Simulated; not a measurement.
## NiS2 monolayer (2H): phonon inputs changed

Wanted: the effect of changed and faulty phonon settings on NiS2 monolayer (2H).

Program: an electronic-structure code. Level of theory: DFT PBE, scalar-relativistic, plane waves, PAW; PAW set soft_1. Results are calculated unless marked as measured.

**1. Starting point**

The cell holds 3 atoms: 1 Ni and 2 S. Cell: a = 3.534 Å, b = 3.534 Å, c = 30.000 Å, α = 90.0°, β = 90.0°, γ = 120.0°. Vacuum lies along c.

**2. Modes at Γ**

The cell comes from relaxations at this level that are not shown. The zone centre comes first: it holds the modes that light can see, as far as symmetry allows. No field response is asked, since the mesh shows no gap.

The input, input.yaml:

```yaml
crystal:
  lattice:
    - [3.5343673184, 0.0, 0.0]
    - [-1.7671836592, 3.0608518841, 0.0]
    - [0.0, 0.0, 30.0]
  atoms:
    - { symbol: Ni, position: [0.3333333333, 0.6666666667, 0.3333333333] }
    - { symbol: S, position: [0.6666666667, 0.3333333333, 0.3687150661] }
    - { symbol: S, position: [0.6666666667, 0.3333333333, 0.2979516006] }
  periodic: [true, true, false]
kpoints:
  mp_grid: { grid: [18, 18, 1] }
hamiltonian:
  xc: pbe
  pseudopotentials: { kind: paw, paw: { folder: soft_1 } }
scf:
  occupations: { method: methfessel_paxton, width: 0.2 }
output:
  eigenvalues: true
phonons:
  method: dfpt
```

Run with:

```bash
$ dft run input.yaml --threads 8 --pin off --max-ram 16384MiB --backend cpu --events-out ev --progress --plain --runs-dir out
```

Numbers of over 12 decimals in the logs are rounded to 6 here.

The program printed:

```text
Engine: dft, aarch64-unknown-linux-gnu
Pseudopotentials: kind: paw
Pseudopotential: Ni, paw, valence charge 18, recommended cutoff 420 eV (normal), soft_1/Ni.paw
Pseudopotential: S, paw, valence charge 6, recommended cutoff 420 eV (normal), soft_1/S.paw
Functional definition: PBE
  parameter kappa = 0.804
  parameter beta = 0.066725
  exchange = pbe_x(kappa = kappa, mu = beta*pi^2/3)
  correlation = pbe_c(beta = beta)
Crystal: 3 atoms, lattice volume = 324.545 Å³
Basis set: ecut = 420 eV, 6299 PW (Γ), exchange–correlation on 48×48×432 points (8 copies of the dense FFT grid, shifted against one another)
Bands: 19, of which v1, the nominal top of the filled ones, is band 15 counted from 1 (14 counted from 0)
Symmetry: 12 space group operations
k-points: 91 of 324 (irreducible under 2 space group operations, time reversal used)
Non-local potential: Ni, projectors of the file, l = 0: 3, l = 1: 2, l = 2: 3, l = 3: 1
Non-local potential: S, projectors of the file, l = 0: 2, l = 1: 2, l = 2: 1
PAW form: soft (Blöchl's): semilocal exchange-correlation on the pseudo side does not see the compensation charge
PAW one-centre angular grid: Ni, 590 points (default); XC on 64 Gauss nodes
PAW one-centre angular grid: S, 110 points (default); XC on 64 Gauss nodes
Initial density: superposition of atomic densities (neutral atoms: chi_scale 0, normalization atom)
Initial wavefunctions: pseudopotential atomic-orbital guess
Functional: x = pbe(κ = 0.804, μ = 0.219515), c = pbe(β = 0.066725)
SCF iter   1: F=—  HF=-7645.641243 eV  |F-HF|=—  |Δ(HF+E_count)|=         —  Δρ=5.98e-2  dr2=1.13e1  ethr=3.10e-3  ⟨swp⟩=14.4  Hψ=16318  notcnv=0
preconditioner: auto → LDOS  [metal: Δε(μ)=0.042 eV  Ē_g=9.199 eV  σ=0.200 eV  W_gap=0.17  n_scr=16 (ndim 8)  ℏωp=9.7 eV  f_vac=0.798  D(μ)=1.09/eV (n_scr^D=6)  β→1.0]
SCF iter   2: F=—  HF=-7644.167315 eV  |F-HF|=—  |Δ(HF+E_count)|=    1.47e0  S|Δr|=    0.00e0  Δρ=4.59e-2  dr2=5.12e0  ethr=3.10e-3  ⟨swp⟩=4.8  Hψ=5589  notcnv=0  defer=1
SCF iter   3: F=—  HF=-7644.116933 eV  |F-HF|=—  |Δ(HF+E_count)|=   5.04e-2  S|Δr|=    0.00e0  Δρ=1.90e-2  dr2=1.01e0  ethr=3.10e-3  ⟨swp⟩=4.1  Hψ=5174  notcnv=0
SCF iter   4: F=—  HF=-7644.024776 eV  |F-HF|=—  |Δ(HF+E_count)|=   9.22e-2  S|Δr|=    0.00e0  Δρ=5.55e-3  dr2=1.00e-1  ethr=3.10e-3  ⟨swp⟩=2.2  Hψ=2916  notcnv=0
SCF iter   5: F=—  HF=-7644.022359 eV  |F-HF|=—  |Δ(HF+E_count)|=   2.42e-3  S|Δr|=    0.00e0  Δρ=4.15e-4  dr2=6.25e-4  ethr=3.34e-4  ⟨swp⟩=2.7  Hψ=2760  notcnv=0
SCF iter   6: F=—  HF=-7644.023729 eV  |F-HF|=—  |Δ(HF+E_count)|=   1.37e-3  S|Δr|=    0.00e0  Δρ=4.81e-4  dr2=7.08e-4  ethr=2.08e-6  ⟨swp⟩=3.5  Hψ=4444  notcnv=0
SCF iter   7: F=—  HF=-7644.023649 eV  |F-HF|=—  |Δ(HF+E_count)|=   7.93e-5  S|Δr|=    0.00e0  Δρ=1.10e-4  dr2=2.84e-5  ethr=2.08e-6  ⟨swp⟩=1.3  Hψ=1852  notcnv=0
SCF iter   8: F=—  HF=-7644.023673 eV  |F-HF|=—  |Δ(HF+E_count)|=   2.34e-5  S|Δr|=    0.00e0  Δρ=6.32e-5  dr2=9.15e-6  ethr=9.46e-8  ⟨swp⟩=3.6  Hψ=4078  notcnv=0
SCF iter   9: F=—  HF=-7644.023683 eV  |F-HF|=—  |Δ(HF+E_count)|=   9.97e-6  S|Δr|=    0.00e0  Δρ=2.75e-5  dr2=1.70e-6  ethr=3.05e-8  ⟨swp⟩=1.7  Hψ=2074  notcnv=0
SCF iter  10: F=—  HF=-7644.023724 eV  |F-HF|=—  |Δ(HF+E_count)|=   4.09e-5  S|Δr|=    0.00e0  Δρ=1.14e-6  dr2=5.25e-9  ethr=5.68e-9  ⟨swp⟩=3.1  Hψ=3479  notcnv=0
SCF iter  11: F=—  HF=-7644.023724 eV  |F-HF|=—  |Δ(HF+E_count)|=   9.20e-8  S|Δr|=    0.00e0  Δρ=7.64e-7  dr2=1.07e-9  ethr=1.75e-11  ⟨swp⟩=3.5  Hψ=4253  notcnv=0
SCF iter  12: F=—  HF=-7644.023724 eV  |F-HF|=—  |Δ(HF+E_count)|=   5.68e-9  S|Δr|=    0.00e0  Δρ=2.67e-7  dr2=1.59e-10  ethr=3.58e-12  ⟨swp⟩=2.6  Hψ=3024  notcnv=0
SCF iter  13: F=-7644.023724 eV  HF=-7644.023724 eV  |F-HF|=4.18e-11  |Δ(HF+E_count)|=   1.06e-9  S|Δr|=    0.00e0  Δρ=1.92e-8  dr2=2.04e-12  ethr=1.00e-12  ⟨swp⟩=13.3  Hψ=16355  notcnv=0
SCF 1 converged in 13 iterations: F = -7644.023724 eV  dr2 = 2.04e-12
  greatest PAW one-centre occupation: 1.001 electrons in one spin orbital (limit 2), on the Ni atom at site 0 (counted from 0), in its partial waves of l = 1
DFPT response loops at Γ: preconditioner auto → none (partly filled bands, converged f_vac=0.807); β = 0.50; Broyden in place of MSR1
SCF converged after 13 iterations
Stability not checked: this state was not tested for a lower state beside it, because cold or Methfessel-Paxton smearing, or corrected tetrahedra, fill the levels in a way that the test cannot read (fill_not_monotonic; see scf.lower_state_search)
Free energy (F): -7644.023724 eV
Harris-Foulkes:  -7644.023724 eV  (|F-HF|=4.18e-11)
Internal energy: -7644.033162 eV  (E = F + TS)
E sigma→0 (E₀):  -7644.026083 eV
Entropy (-TS):   0.009438 eV (3.146 meV/atom)
Fermi energy:    -3.743582 eV
--- Per-component energies (eV) ---
  E_band       = -829.213623
  E_kinetic    = 550.744993
  E_local      = -53629.237132  (includes V_loc(G=0)·N_el)
  E_nonlocal   = -47.216349
  E_hartree    = 26613.505725
  E_xc         = -289.247104
  E_vxc        = -309.173267  (∫ρ·V_xc dr)
  E_paw        = -2875.528759  (= ΣΔE_a)
  E_vpaw       = -621.344323  (= ΣTr[D̂ρ^β])
  E_aug_tail   = 0.000877  (compensation charges beyond the density's cutoff)
  E_ewald      = 22032.944586
  E_smearing   = 0.009438  (= −TS)
  E_closure    = 0.000000  (closes the sum)
  Σ components = -7644.023724   (vs F -7644.023724, Δ=0.00e0)
--- Band table (eV; the first three rows and the last of 91) ---
  k-point 0: bands = [... 11 lower, -5.5386, -3.7700, -3.7700, -3.6285, -3.6285, -3.5647, -1.6782, -0.3777]
  k-point 1: bands = [... 11 lower, -5.5559, -3.9188, -3.8335, -3.7828, -3.6100, -3.4819, -1.4655, -0.3334]
  k-point 2: bands = [... 11 lower, -5.6106, -4.2387, -4.0878, -4.0068, -3.5588, -3.3484, -0.9826, -0.2020]
  k-point 90: bands = [... 11 lower, -6.2881, -5.9878, -5.7409, -5.0768, -3.6082, -1.9385, 1.1753, 2.1514]
--- Phonons (Γ-DFPT): 4 representative perturbations + reference, on 91 of 324 k-points (Σ response iterations 25) ---
  k mesh reduced under 2 symmetry operations, with k and −k counted as one. Each operation leaves every solved perturbation unchanged. A smaller set is not used because it would not reduce the number of displacements times k-points to solve
  ASR residual: 3.398e-5 → 0.000e0 eV/Å²; symmetrization residual: 4.245e-6 eV/Å²
  ASR residual per site (eV/Å²): 2.05e-5 3.40e-5 3.40e-5
  Γ frequencies (cm⁻¹): 0.00 0.00 0.00 116.25 159.42 159.42 165.83 165.83 433.68
  non-analytic LO–TO correction: not included (Born effective charges unavailable; polar crystals: no LO–TO splitting at Γ)
```

Run time: 1.9 min. Hardware: 8 threads of Arm Neoverse N1, shared host; peak memory 2.1 GiB; 13 min of CPU time.

This run has no spin polarisation, although Ni can carry a moment.

This step gave:

| Quantity | Value |
| --- | --- |
| gap on the k-mesh | 0 eV |
| sum-rule residual before enforcement | 3.40e-5 eV/Å² |
| point group | -6m2 |
| area per atom | 3.606 Å² |
| highest optical mode at the zone centre (no LO-TO term) | 433.7 cm⁻¹ |
| lowest optical zone-centre mode | 116.2 cm⁻¹ |

Patterns of degenerate modes are one choice out of their space. The modes at Γ (shares of kinetic energy by element, %):

```tsv
mode	frequency (cm⁻¹)	symmetry	Ni %	S %
1	0.0	acoustic	48	52
2	0.0	acoustic	48	52
3	0.0	acoustic	48	52
4	116.2	A2''	52	48
5	159.4	E'	52	48
6	159.4	E'	52	48
7	165.8	E''	0	100
8	165.8	E''	0	100
9	433.7	A1'	0	100
```

Displacements in mode 4 (116.2 cm⁻¹), the largest set to 1:
```
Ni1  0.00  0.00  1.00
S2   0.00  0.00 -0.92
S3   0.00  0.00 -0.92
```

Displacements in mode 9 (433.7 cm⁻¹), the largest set to 1:
```
Ni1  0.00  0.00  0.00
S2   0.00  0.00 -1.00
S3   0.00  0.00  1.00
```

Before it was imposed, the acoustic sum rule was missed by 3.4e-5 eV/Å². Small misses are needed for a sound result but don't prove that mesh and cutoff are converged. The lowest optical mode is real, 116 cm⁻¹.

**3. Phonons on a q mesh**

Stability and thermal properties need the whole zone. Linear response on a 6×6×1 q mesh gives force constants as far as a supercell of that size would.

input.yaml, as its differences from that of step 2:

```diff
@@ -21 +21,10 @@
   method: dfpt
+  qmesh: [6, 6, 1]
+  temperatures: { t_max: 1000, t_step: 50 }
+  qpath:
+    path:
+      - [0.0, 0.0, 0.0]
+      - [0.5, 0.0, 0.0]
+      - [0.33333333, 0.33333333, 0.0]
+      - [0.0, 0.0, 0.0]
+    npoints: 10
```

The program printed:

```text
[...]
Crystal: 3 atoms, lattice volume = 324.545 Å³
Basis set: ecut = 420 eV, 6299 PW (Γ), exchange–correlation on 48×48×432 points (8 copies of the dense FFT grid, shifted against one another)
Bands: 19, of which v1, the nominal top of the filled ones, is band 15 counted from 1 (14 counted from 0)
Symmetry: 12 space group operations
k-points: 37 of 324 (time reversal used)
[...]
SCF iter   1: F=—  HF=-7645.641878 eV  |F-HF|=—  |Δ(HF+E_count)|=         —  Δρ=5.98e-2  dr2=1.13e1  ethr=3.10e-3  ⟨swp⟩=14.0  Hψ=6522  notcnv=0
[...]
SCF iter  14: F=-7644.023724 eV  HF=-7644.023724 eV  |F-HF|=7.28e-12  |Δ(HF+E_count)|=  1.03e-10  S|Δr|=    0.00e0  Δρ=2.32e-8  dr2=2.22e-12  ethr=1.00e-12  ⟨swp⟩=14.0  Hψ=5955  notcnv=0
SCF 1 converged in 14 iterations: F = -7644.023724 eV  dr2 = 2.22e-12
[...]
phonons: the bands overlap, so this run is a metal and interpolates without the dipole-dipole term. If the crystal is really an insulator or semiconductor, its LO-TO splitting is missing
NSCF: frozen V_eff on 37 k-points
WARN: eigensolver did not converge (k=0): 1 band(s) unlocked after 2 eigensolves, warm-restarted (20 sweeps on the last) at ethr=1.50e-12 eV (storage-precision floor; scheduled 1.00e-12 eV) (lowest unlocked band 18, counted from 0; max residual 8.18e-5 eV among the unlocked bands, 8.18e-5 eV over every band; other slots of this pass that fall short are told together in one closing line; warning suppressed until the next SCF loop or pass starts)
WARN: eigensolver did not converge in 12 slots of this pass, the one above among them; of largest residual over every band (k=30): 1 band(s) unlocked (lowest unlocked band 18, counted from 0; max residual 1.32e-3 eV among the unlocked bands, 1.32e-3 eV over every band); of lowest unlocked band (k=0): band 18
[...]
DFPT response loops at q = (0, 0, 0) (fractional): preconditioner auto → none (partly filled bands, converged f_vac=0.807); β = 0.50; Broyden in place of MSR1
[...]
SCF converged after 14 iterations
[...]
Free energy (F): -7644.023724 eV
[...]
Internal energy: -7644.033162 eV  (E = F + TS)
E sigma→0 (E₀):  -7644.026083 eV
Entropy (-TS):   0.009438 eV (3.146 meV/atom)
Fermi energy:    -3.743582 eV
[...]
--- Band table (eV; the first three rows and the last of 37) ---
  k-point 0: bands = [... 11 lower, -5.5386, -3.7700, -3.7700, -3.6285, -3.6285, -3.5647, -1.6782, -0.3777]
  k-point 1: bands = [... 11 lower, -5.5559, -3.9188, -3.8335, -3.7828, -3.6100, -3.4819, -1.4655, -0.3334]
  k-point 2: bands = [... 11 lower, -5.6106, -4.2387, -4.0878, -4.0068, -3.5588, -3.3484, -0.9826, -0.2020]
  k-point 36: bands = [... 11 lower, -6.2713, -6.2533, -6.0297, -5.1050, -3.7298, -1.7441, 1.5870, 2.1084]
--- Phonons (Γ-DFPT): 4 representative perturbations + reference (Σ response iterations 20) ---
  ASR residual: 2.888e-5 → 0.000e0 eV/Å²; symmetrization residual: 2.913e-6 eV/Å²
  ASR residual per site (eV/Å²): 2.89e-5 1.91e-5 1.91e-5
  Γ frequencies (cm⁻¹): 0.00 0.00 0.00 116.25 159.42 159.42 165.83 165.83 433.68
--- Phonons (arbitrary-q DFPT): 7 irreducible q on the 6×6×1 mesh ---
  q = [0.0000, 0.0000, 0.0000] (star 1, of the zone-centre solve; hermiticity 5.08e-7, symmetrization 3.80e-12): -0.00 0.00 0.00 116.25 159.42 159.42 165.83 165.83 433.68
  q = [0.0000, 0.1667, 0.0000] (star 6, 6 solved perturbations on 171 of 324 k-point pairs; hermiticity 6.09e-7, symmetrization 8.25e-9): 23.05 49.83 83.85 133.40 158.62 196.13 201.15 224.51 433.02
[...]
q = [0.1667, 0.1667, 0.0000] (star 6, 4 solved perturbations in 990 linear systems a pass and spin channel, the states on 324 of 324 k-point pairs; hermiticity 4.61e-7, symmetrization 4.28e-10): 57.25 84.66 96.81 150.70 171.80 207.05 233.27 253.04 424.28
[...]
sum rule: each row above includes the acoustic sum rule's correction from the zone centre's row sums; it moved no ω² by more than (0.40 cm⁻¹)²
  mesh force constants: q→R imaginary residual 1.56e-18; ASR residual 2.888e-5 → 0.000e0 eV/Å²; symmetrization residual 5.329e-15 eV/Å²
  interpolated dispersion: 31 rows × 9 modes
  density of states and harmonic sums: on the 24×24×1 q-mesh, interpolated from the force constants of a 6×6×1 supercell (no non-analytic term)
  largest difference from the sums on the solved wave vectors: F 2.81e-2 eV, S 3.48e-5 and C_V 6.73e-6 eV/K
  zero-point energy: 0.104646 eV/cell   skipped modes (ω ≤ 0): 3   left out of the sums: 5.79e-4 of the cell's modes: C_V's classical limit lies that fraction below 3 k_B per atom; for a crystal, a wire or a layer, F and S can be off by more, and a phonons.interpolated_qmesh denser along its periods is the remedy for the sampling
```

Wall time 30 min (8 threads); peak memory 4.8 GiB.

Numbers from this step:

| Property | Result |
| --- | --- |
| sum-rule residual before enforcement | 2.89e-5 eV/Å² |
| lowest frequency on the path | 0 cm⁻¹ |
| highest frequency on the path or at a solved wavevector | 433.9 cm⁻¹ |
| mean frequency | 187.6 cm⁻¹ |
| lowest mode on the q mesh (acoustic modes at Γ apart) | 23.05 cm⁻¹ |
| zero-point energy per atom | 34.88 meV |
| heat capacity at 300 K | 22.95 J/(mol atoms K) |
| vibrational entropy at 300 K | 33.01 J/(mol atoms K) |
| edges of the widest gap between branches, on path and mesh | 269.4, 405.3 cm⁻¹ |

Frequencies (cm⁻¹) solved at each irreducible wavevector; negative means imaginary. Frequencies by wavevector, by row:

```tsv
q in reciprocal lattice units	star	mode 1	mode 2	mode 3	mode 4	mode 5	mode 6	mode 7	mode 8	mode 9
0 0 0	1	0	0	0	116.2	159.4	159.4	165.8	165.8	433.7
0 0.1667 0	6	23.1	49.8	83.8	133.4	158.6	196.1	201.2	224.5	433
0 0.3333 0	6	74.2	74.5	114.5	159.3	176.6	210.4	230.3	267.1	428.3
0 -0.5 0	3	75.6	110	119.9	163.3	165.2	227.7	238.4	268.3	425.9
0.1667 0.1667 0	6	57.2	84.7	96.8	150.7	171.8	207.1	233.3	253	424.3
0.1667 0.3333 0	12	82.6	100.6	107.1	162	171.4	219.3	235	268.4	416.6
0.3333 0.3333 0	2	65.3	112.4	117.8	154.4	184.7	207.1	230.4	266	405.3
```

Symmetry leaves 7 wavevectors to solve. The lowest mode among them, the acoustic zeros apart, lies at q = (0, 0.167, 0) and is real, 23.1 cm⁻¹.

**4. Test: three SCF iterations**

The change under test: three SCF iterations. The ground state may not be reached. Against the base run the input also has no q mesh.

input.yaml, the sections that differ from step 3:

```yaml
scf:
  occupations: { method: methfessel_paxton, width: 0.2 }
  max_iter: 3
phonons:
  method: dfpt
# crystal, kpoints, hamiltonian, output: as in step 3
```

The program printed:

```text
Engine: dft, aarch64-unknown-linux-gnu
Pseudopotentials: kind: paw
Pseudopotential: Ni, paw, valence charge 18, recommended cutoff 420 eV (normal), soft_1/Ni.paw
Pseudopotential: S, paw, valence charge 6, recommended cutoff 420 eV (normal), soft_1/S.paw
Functional definition: PBE
  parameter kappa = 0.804
  parameter beta = 0.066725
  exchange = pbe_x(kappa = kappa, mu = beta*pi^2/3)
  correlation = pbe_c(beta = beta)
Crystal: 3 atoms, lattice volume = 324.545 Å³
Basis set: ecut = 420 eV, 6299 PW (Γ), exchange–correlation on 48×48×432 points (8 copies of the dense FFT grid, shifted against one another)
Bands: 19, of which v1, the nominal top of the filled ones, is band 15 counted from 1 (14 counted from 0)
Symmetry: 12 space group operations
k-points: 91 of 324 (irreducible under 2 space group operations, time reversal used)
Non-local potential: Ni, projectors of the file, l = 0: 3, l = 1: 2, l = 2: 3, l = 3: 1
Non-local potential: S, projectors of the file, l = 0: 2, l = 1: 2, l = 2: 1
PAW form: soft (Blöchl's): semilocal exchange-correlation on the pseudo side does not see the compensation charge
PAW one-centre angular grid: Ni, 590 points (default); XC on 64 Gauss nodes
PAW one-centre angular grid: S, 110 points (default); XC on 64 Gauss nodes
Initial density: superposition of atomic densities (neutral atoms: chi_scale 0, normalization atom)
Initial wavefunctions: pseudopotential atomic-orbital guess
Functional: x = pbe(κ = 0.804, μ = 0.219515), c = pbe(β = 0.066725)
SCF iter   1: F=—  HF=-7645.641991 eV  |F-HF|=—  |Δ(HF+E_count)|=         —  Δρ=5.96e-2  dr2=1.13e1  ethr=3.10e-3  ⟨swp⟩=12.3  Hψ=33578  notcnv=0
preconditioner: auto → LDOS  [metal: Δε(μ)=0.042 eV  Ē_g=9.200 eV  σ=0.200 eV  W_gap=0.17  n_scr=16 (ndim 8)  ℏωp=9.7 eV  f_vac=0.798  D(μ)=1.09/eV (n_scr^D=6)  β→1.0]
SCF iter   2: F=—  HF=-7644.179092 eV  |F-HF|=—  |Δ(HF+E_count)|=    1.46e0  S|Δr|=    0.00e0  Δρ=4.56e-2  dr2=5.23e0  ethr=3.10e-3  ⟨swp⟩=11.5  Hψ=23673  notcnv=0
SCF iter   3: F=—  HF=-7644.114689 eV  |F-HF|=—  |Δ(HF+E_count)|=   6.44e-2  S|Δr|=    0.00e0  Δρ=1.85e-2  dr2=1.00e0  ethr=3.10e-3  ⟨swp⟩=10.8  Hψ=21113  notcnv=0
Error: did not converge after 3 iterations: dr2 = 1.00e0 (threshold 1.00e-11), under the density mixer `msr1`, which `scf.mixing.algorithm: auto` chose by the deck's other keys (type `scf.mixing.algorithm: msr1` to keep it); raise `scf.max_iter`, which need not help a stalled SCF, or adjust the mixing (`scf.mixing`) or, under a smearing, its width (`scf.occupations.width`, in either direction: another width is another result); this SCF holds its density and magnetisation to the symmetry operations that it keeps, and cannot end on a state that breaks one of them: if the state sought breaks one, re-run with `crystal.symmetry.detect: [rest of the remark cut]
```

The job ended after 19 s (8 threads; peak memory 0.92 GiB).

No converged result was reached; the numbers in the log don't describe the system.

The fault put into the input: too few SCF iterations.

[end of part 1 of 2]

[Logs are printed without paths, hosts, clocks, repeated set-up lines and the standing remarks that a program may print on its own settings, such as how far it seeks lower states.]

[Hosts, paths, dates, database ids (printed as entryN), source tags and the programs' standing remarks are cut or masked in the printed files.]
